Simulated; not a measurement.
# Ionisation potential and electron affinity of SnSO (1T monolayer (Janus)), part 2 of 2

Wanted: ionisation potential and electron affinity of SnSO (1T monolayer (Janus)) from density functionals and G0W0.

Density functionals and G0W0, plane waves, PAW, Coulomb interaction cut off across the vacuum. Known limits of the many-body steps: not at the basis limit; coarse mesh for a sheet; no spin-orbit coupling.

So far. Step 3 (HSE06, 6×6×1 mesh): The gap stands +0.88 eV against PBE. Step 4 (PBE0, 6×6×1 mesh): The gap stands +1.58 eV against PBE.

### Step 5. G0W0@PBE, 106 bands, 6×6×1 mesh

Now the one-shot GW correction: screening in the RPA, then the self-energy of the levels asked for. This step takes PAW set soft_1 files.

This step: G0W0 on PBE, plane waves, PAW; PAW set soft_1.

input.yaml

```yaml
crystal:
  lattice:
    - [3.4627542036, 0.0, 0.0]
    - [-1.7313771018, 2.9988331074, 0.0]
    - [0.0, 0.0, 28.2]
  atoms:
    - { symbol: Sn, position: [0.0, 0.0, 0.5105366103] }
    - { symbol: O, position: [0.3333333333, 0.6666666667, 0.5439475184] }
    - { symbol: S, position: [0.6666666667, 0.3333333333, 0.4560524816] }
  periodic: [true, true, false]
kpoints:
  mp_grid: { grid: [6, 6, 1] }
hamiltonian:
  xc: pbe
  pseudopotentials: { kind: paw, paw: { folder: soft_1 } }
scf:
  occupations: { method: fixed }
gw:
  n_empty_bands: 93
  ecut_chi: 27.0
  qp_bands: [v2, c2]
  qp_kpoints: band_edges
  screening: { model: contour_deformation }
```

Launch:

```bash
dft run input.yaml --threads 4 --pin off --max-ram 17510MiB --backend cpu --events-out ev --progress --plain --runs-dir out
```

Numbers of over 12 decimals in the logs are rounded to 6 here.

Output:

```text
[...]
Crystal: 3 atoms, lattice volume = 292.835 Å³
Basis set: ecut = 420 eV, 5741 PW (Γ)
Bands: 17, of which v1, the nominal top of the filled ones, is band 13 counted from 1 (12 counted from 0)
Symmetry: 6 space group operations
[...]
k-points: 7 of 36 (time reversal used)
[...]
3    15     -1.4572    -7.8751    -3.3312   -12.5366  0.7605    -0.2600    -0.1268  root ?
     6    12     -7.8066   -22.7927     4.3044   -17.9133  0.6843    -8.4346    -8.3817  root ?
     6    13     -7.3797   -19.9936     2.8866   -16.7550  0.7111    -7.7440    -7.7317  root
     6    14     -3.4369   -13.2659    -2.9481   -17.9420  0.7275    -1.7818    -1.7089  root
     6    15     -0.3364    -8.6525    -3.4903   -13.5906  0.7643     1.0248     1.1113  root
[key lines of the parts left out:]
SCF converged after 11 iterations
Free energy (F): -7493.581379 eV
Fermi energy:    -6.376692 eV
```

Wall time 18 s (4 threads of Arm Neoverse V1, shared host); peak memory 0.88 GiB; 68 s of CPU time.

Numbers from this step:

| Item | Value |
| --- | --- |
| bands summed | 106 |
| plane waves in the screening matrix | 113 |
| G0W0 gap on the mesh | 2.265 eV |
| k of the valence top | 0, 0, 0 |
| k of the conduction bottom | 0, 0, 0 |
| starting gap on the mesh | 0.8549 eV |
| least direct G0W0 gap on the computed points | 2.265 eV |

The gap on the mesh goes from 0.85 eV to 2.26 eV, a correction of +1.41 eV. The program marks an edge row as in doubt. Between the two edge states, bare exchange in place of the xc potential would open the gap by 6.01 eV, and correlation takes back 4.60 eV.

### Step 6. G0W0@PBE, 276 bands, 6×6×1 mesh

Another rung: the empty bands reach about as high as the screening cutoff, so the two stay in balance.

Changes to input.yaml since step 5:

```diff
@@ -18,4 +18,4 @@
 gw:
-  n_empty_bands: 93
-  ecut_chi: 27.0
+  n_empty_bands: 263
+  ecut_chi: 54.0
   qp_bands: [v2, c2]
```

Output:

```text
[...]
Crystal: 3 atoms, lattice volume = 292.835 Å³
Basis set: ecut = 420 eV, 5741 PW (Γ)
Bands: 17, of which v1, the nominal top of the filled ones, is band 13 counted from 1 (12 counted from 0)
Symmetry: 6 space group operations
[...]
k-points: 7 of 36 (time reversal used)
[...]
3    15     -1.4572    -7.8751    -3.5482   -12.5366  0.7571    -0.5447    -0.3439  root ?
     6    12     -7.8066   -22.7927     4.3661   -17.9133  0.6753    -8.3556    -8.3200  root
     6    13     -7.3797   -19.9936     2.7626   -16.7550  0.7013    -7.8821    -7.8558  root
     6    14     -3.4369   -13.2659    -3.2197   -17.9420  0.7190    -2.0522    -1.9804  root
     6    15     -0.3364    -8.6525    -3.7063   -13.5906  0.7594     0.7485     0.8953  root ?
[key lines of the parts left out:]
SCF converged after 11 iterations
Free energy (F): -7493.581379 eV
Fermi energy:    -6.376692 eV
```

Run time: 76 s. Hardware: 4 threads; peak memory 2.1 GiB.

Numbers from this step:

```yaml
bands_summed: 276
plane_waves_in_the_screening_matrix: 261
g0w0_gap_on_the_mesh: 2.323 eV
k_of_the_valence_top: 0, 0, 0
k_of_the_conduction_bottom: 0, 0, 0
starting_gap_on_the_mesh: 0.8549 eV
least_direct_g0w0_gap_on_the_computed_points: 2.323 eV
```

Against the run with 6×6×1 mesh, 93 empty bands, screening to 27 eV, PAW set soft_1 files, the gap moves by +0.06 eV.

### Step 7. G0W0@PBE, 580 bands, 6×6×1 mesh

Changes to input.yaml since step 6:

```diff
@@ -17,5 +17,6 @@
   occupations: { method: fixed }
+  convergence: { dr2_threshold: 1.0e-10 }
 gw:
-  n_empty_bands: 263
-  ecut_chi: 54.0
+  n_empty_bands: 567
+  ecut_chi: 90.0
   qp_bands: [v2, c2]
```

Output:

```text
[...]
Crystal: 3 atoms, lattice volume = 292.835 Å³
Basis set: ecut = 420 eV, 5741 PW (Γ)
Bands: 17, of which v1, the nominal top of the filled ones, is band 13 counted from 1 (12 counted from 0)
Symmetry: 6 space group operations
[...]
k-points: 7 of 36 (time reversal used)
[...]
2    12     -7.6090   -22.0945     3.7850   -17.6713  0.6832    -8.3159    -8.2472  root ?
[...]
6    12     -7.8067   -22.7927     4.2488   -17.9133  0.6728    -8.5049    -8.4373  root ?
     6    13     -7.3797   -19.9936     2.5956   -16.7550  0.6965    -8.0940    -8.0227  root ?
     6    14     -3.4369   -13.2659    -3.4326   -17.9420  0.7155    -2.3074    -2.1934  root ?
     6    15     -0.3364    -8.6525    -3.8360   -13.5906  0.7528     0.5553     0.7657  root ?
[key lines of the parts left out:]
SCF converged after 14 iterations
Free energy (F): -7493.581379 eV
Fermi energy:    -6.376686 eV
```

Elapsed: 6.6 min, on 4 threads; peak memory 5.7 GiB; 26 min of CPU time.

This step gave:

| Property | Result |
| --- | --- |
| bands summed | 580 |
| plane waves in the screening matrix | 589 |
| G0W0 gap on the mesh | 2.422 eV |
| k of the valence top | 0, 0, 0 |
| k of the conduction bottom | 0, 0, 0 |
| starting gap on the mesh | 0.8549 eV |
| least direct G0W0 gap on the computed points | 2.422 eV |

Against the run with 6×6×1 mesh, 263 empty bands, screening to 54 eV, PAW set soft_1 files, the gap moves by +0.10 eV.

### Step 8. Edges on one scale

Energies in eV below the vacuum level of the top face. Times are wall times on 4 threads of Arm Neoverse V1, shared host, good to a factor of about two.

```tsv
level	mesh	ionisation potential	electron affinity	difference	time
PBE	6×6×1	6.43	5.58	0.85	4.2 s
HSE06	6×6×1	7.04	5.31	1.73	58 s
PBE0	6×6×1	7.42	4.98	2.43	56 s
G0W0@PBE, 106 bands	6×6×1	6.62	4.36	2.26	18 s
G0W0@PBE, 276 bands	6×6×1	6.88	4.56	2.32	76 s
G0W0@PBE, 580 bands	6×6×1	7.40	4.98	2.42	6.6 min
```

### Step 9. Outcome

| Property | Result |
| --- | --- |
| PBE | IP 6.43 eV, EA 5.58 eV |
| HSE06 | IP 7.04 eV, EA 5.31 eV |
| PBE0 | IP 7.42 eV, EA 4.98 eV |
| G0W0@PBE, 580 bands (short of the band limit) | IP 7.40 eV, EA 4.98 eV |
| estimated G0W0 limit | IP 7.88 eV, EA 5.36 eV |
| known limits | not at the basis limit; coarse mesh for a sheet; no spin-orbit coupling |

**Reading.** From 106 to 580 bands the ionisation potential grows by +0.78 eV while the gap changes by +0.16 eV. A line in one over the bands estimates limits of 7.88 eV and 5.36 eV; the pair below gives 7.04 eV for the first, so the estimate is still climbing and is likely low. Against PBE, G0W0 at that limit moves the valence edge by −1.44 eV and the conduction edge by +0.21 eV. The sheet has a dipole: the vacuum levels of its two faces differ (by 0.11 eV in one of the runs), so the bottom face's values shift. Absolute G0W0 levels, the valence edge above all, usually converge more slowly with bands than the gap, and all values hold for this one mesh. The mesh in the plane is coarse for a sheet; gap and any exciton binding can still move on denser ones. The many-body steps are scalar-relativistic: spin-orbit coupling is not in them. The program marks a band-edge row as in doubt, so the gap is less sure than its digits.

[Paths, hosts, dates, memory and timing lines, banners, echoed tables and standing remarks are left out of the program output.]

[Logs are printed without paths, hosts, clocks, repeated set-up lines and the standing remarks that a program may print on its own settings, such as how far it seeks lower states.]

[Runs of the session that timed out or met a known fault of the program may be left out.]

[Cells called generated may have been cut or substituted from an entry of the Crystallography Open Database or the Materials Project.]

[Hosts, paths, dates, database ids (printed as entryN), source tags and the programs' standing remarks are cut or masked in the printed files.]
